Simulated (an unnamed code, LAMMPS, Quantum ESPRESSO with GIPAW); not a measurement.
# From local structure to NMR parameters in B14MgO22

The model is a borate glass of 37 atoms, B14MgO22, relaxed by DFT.

```xyz
37
Lattice="6.8502 -0.0118 -0.1835 -0.0118 7.8235 0.4628 -0.1835 0.4628 8.1426" Properties=species:S:1:pos:R:3 pbc="T T T"
B     4.4450    6.1773    7.6695
B     4.9311    2.4369    2.5241
B     0.2059    2.8821    5.8401
B     1.0851    6.7790    6.1821
B     2.7899    0.9858    2.1440
B     2.7636    6.3997    2.8285
B     0.3360    6.3499    3.7911
B     4.6786    2.3061    5.9159
B     0.2516    5.2419    0.1578
B     1.1959    3.6715    8.0596
B     3.3699    0.2222    5.9381
B     0.3475    1.1250    2.6417
B     4.9580    4.9866    2.9569
B     3.4633    3.9308    7.4296
Mg    0.9598    3.7748    3.0958
O     0.7703    6.5520    7.5115
O     6.3040    2.2151    2.4345
O     2.2448    7.4528    5.8674
O     0.9992    4.2154    0.8377
O     5.7618    5.2798    0.1964
O     0.0154    7.6674    3.2295
O     4.4833    3.4187    6.7017
O     0.2571    3.2265    7.2153
O     4.3195    7.4506    7.2097
O     4.0621    6.0072    3.0047
O     0.2337    6.3555    5.2229
O     3.6040    1.5111    5.5835
O     1.6507    1.7183    2.5009
O     2.5508    7.5593    2.1113
O     3.5851    4.8357   -0.5680
O     4.0761    1.4032    2.3057
O     5.8965    2.1012    5.3512
O     2.4837    3.1653    8.0183
O     6.2968    5.2099    3.0983
O     4.4481    3.7025    2.7370
O     1.6857    5.7445    3.3528
O     1.0828    3.2562    4.9473
```

Atoms are numbered through the whole cell, in this order.

| atom | surroundings | further | mean bond (Å) | bridge angle (°) |
| --- | --- | --- | --- | --- |
| Mg15 | Mg[6] | - | 2.151 | - |
| O16 | bridging B-O-B | - | 1.369 | 141 |
| O17 | bridging B-O-B | near 1 Mg | 1.406 | 138 |
| O18 | bridging B-O-B | - | 1.374 | 144 |
| O19 | bridging B-O-B | near 1 Mg | 1.428 | 110 |
| O20 | bridging B-O-B | - | 1.373 | 138 |
| O21 | bridging B-O-B | - | 1.397 | 148 |
| O22 | bridging B-O-B | - | 1.365 | 136 |
| O23 | bridging B-O-B | - | 1.379 | 136 |
| O24 | bridging B-O-B | - | 1.375 | 131 |
| O25 | bridging B-O-B | - | 1.363 | 147 |
| O26 | bridging B-O-B | - | 1.393 | 132 |
| O27 | bridging B-O-B | - | 1.367 | 128 |
| O28 | bridging B-O-B | near 1 Mg | 1.420 | 123 |
| O29 | bridging B-O-B | - | 1.372 | 124 |
| O30 | bridging B-O-B | - | 1.372 | 128 |
| O31 | bridging B-O-B | - | 1.361 | 148 |
| O32 | bridging B-O-B | - | 1.391 | 124 |
| O33 | bridging B-O-B | - | 1.380 | 118 |
| O34 | bridging B-O-B | near 1 Mg | 1.444 | 137 |
| O35 | bridging B-O-B | - | 1.385 | 138 |
| O36 | bridging B-O-B | near 1 Mg | 1.454 | 128 |
| O37 | non-bridging B-O | near 1 Mg | 1.306 | - |

Q: Estimate the NMR parameters of these atoms (PBE; GIPAW shieldings, PAW field gradients).

Reference lines, from the same functional and files: 17O: δ = (263.5 − σ) / 1.182, zero at liquid water, fitted to 7 measured sites in Al2O3, Li2SO4·H2O, MgO, Na2Si2O5 and SiO2, with a scatter of 5.0 ppm (standard error over the points kept). Those crystals were relaxed in atoms and cell by the unnamed code on the PAW set used for this model (soft_1). The σ that goes into the line is σ_iso plus the shape term of a spherical sample, 7.0 ppm here. No line is used for 25Mg: fewer than four measured compounds were at hand. Of the shifts, some of 17O (fitted from -8 to 109 ppm) lie beyond the fitted range, where the error can exceed the scatter.

σ_iso holds no macroscopic shape term. C_Q is for 25Mg and 17O.

| atom | σ_iso (ppm) | span (ppm) | δ_iso (ppm) | C_Q (MHz) | η_Q |
| --- | --- | --- | --- | --- | --- |
| Mg15 | 570.4 | 43.6 | - | 9.92 | 0.94 |
| O16 | 150.7 | 142.6 | 89.5 | -7.01 | 0.75 |
| O17 | 158.2 | 167.3 | 83.1 | -6.32 | 0.16 |
| O18 | 171.2 | 113.3 | 72.2 | -6.93 | 0.44 |
| O19 | 155.9 | 127.9 | 85.1 | 6.95 | 0.63 |
| O20 | 145.8 | 191.6 | 93.6 | -6.63 | 0.82 |
| O21 | 165.1 | 182.9 | 77.3 | -7.45 | 0.55 |
| O22 | 148.8 | 170.5 | 91.2 | -6.30 | 0.61 |
| O23 | 121.2 | 160.0 | 114.5 | -6.08 | 0.67 |
| O24 | 157.2 | 209.1 | 84.1 | -6.03 | 0.66 |
| O25 | 157.5 | 158.7 | 83.8 | -6.88 | 0.71 |
| O26 | 151.8 | 136.1 | 88.6 | -6.50 | 0.17 |
| O27 | 144.7 | 118.0 | 94.6 | -6.02 | 0.36 |
| O28 | 139.4 | 151.3 | 99.1 | -5.41 | 0.13 |
| O29 | 154.6 | 212.0 | 86.2 | 8.24 | 0.56 |
| O30 | 139.4 | 107.7 | 99.1 | -6.03 | 0.10 |
| O31 | 160.5 | 217.6 | 81.3 | -7.06 | 0.81 |
| O32 | 141.6 | 150.3 | 97.3 | -5.51 | 0.39 |
| O33 | 153.4 | 181.3 | 87.2 | 6.34 | 0.87 |
| O34 | 163.5 | 136.5 | 78.7 | -6.20 | 0.28 |
| O35 | 160.8 | 192.1 | 81.0 | -6.43 | 0.58 |
| O36 | 157.6 | 149.3 | 83.6 | -5.65 | 0.85 |
| O37 | 148.0 | 234.9 | 91.8 | 4.20 | 0.54 |

Non-bridging oxygens have smaller couplings than bridging ones (mean P_Q 4.4 against 6.8 MHz), as their bonds to the modifiers are more ionic. A cell this small, quenched at 20 K/ps, samples local units but gives no reliable shares of them. Strain and the lack of motion tend to raise the couplings of tetrahedral and modifier sites above measured ones. In tests on four oxide crystals this set-up gave field gradients 4 to 9 % above those of a second PAW code at oxygen, and 6 % below at Al in corundum. The k mesh (2×2×2, shifted) is coarse and was not converged for this cell.

Measured cost of this study's runs, whether or not they are used above (PBE, MgB14O22, 37 atoms, k-mesh 2×2×2), on shared hosts:

| program | run | cutoff | hardware | wall time |
| --- | --- | --- | --- | --- |
| unnamed code | SCF and fields at the nuclei | 420 eV | 8 threads of Arm Neoverse V1 | 7.6 s |

Each time is that of one step. Some steps read the files of earlier runs, which need not all be listed here.

[Logs are printed without paths, hosts, clocks, repeated set-up lines and the standing remarks that a program may print on its own settings, such as how far it seeks lower states.]

[Hosts, paths, dates, database ids (printed as entryN), source tags and the programs' standing remarks are cut or masked in the printed files.]

[Where a shifted k mesh is named, it is that of the shielding runs; field gradients and relaxations by the unnamed code can have run on the unshifted mesh.]

[This study's Quantum ESPRESSO runs used a patched development version (8.0dev).]
